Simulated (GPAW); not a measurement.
Computed results, one entry a study.

```json
{"subject": "STM contrast on a 9-layer slab of Cu(110)", "lattice_ang": [[3.61, 0.0, 0.0], [0.0, 2.5527, 0.0], [0.0, 0.0, 26.2106]], "atoms": [["Cu", 0.0, 0.0, 0.3052], ["Cu", 0.5, 0.5, 0.3539], ["Cu", 0.0, 0.0, 0.4026], ["Cu", 0.5, 0.5, 0.4513], ["Cu", 0.0, 0.0, 0.5009], ["Cu", 0.5, 0.5, 0.55], ["Cu", 1.0, 1.0, 0.5988], ["Cu", 0.5, 0.5, 0.6496], ["Cu", 1.0, 1.0, 0.6945]], "method": "GPAW, PAW setups; slab in vacuum (and 1 further level or step)", "program": "GPAW 26.7.0", "settings_of_one_run": "mode pw, cutoff 400 eV, PBE, k mesh (9, 12), fermi-dirac smearing, smearing width 0.1 eV, nbands 160, dipole on, probe 5.8 Å, height 3 Å, STM (-1.5, 2) V", "cost": "3 runs, 84 min in all on 1 thread of Arm Neoverse V2, shared host (the runs of this entry)", "notes": "The images are of Tersoff-Hamann type: an s-wave tip, no tip-sample forces, heights closer than in a microscope. The in-plane lattice was kept as typed, which isn’t the functional’s own and leaves some strain; spin-orbit coupling and temperature are left out.", "results": {"work_function_upper_and_lower_face": "4.324 and 4.300 eV", "dipole_along_the_normal": "-0.00128 e Å", "corrugation_at_minus_1p5_v": "0.194 Å", "corrugation_at_2_v": "0.346 Å"}}
```

[Logs are printed without paths, hosts, clocks, repeated set-up lines and the standing remarks that a program may print on its own settings, such as how far it seeks lower states.]

[Hosts, paths, dates, database ids (printed as entryN), source tags and the programs' standing remarks are cut or masked in the printed files.]
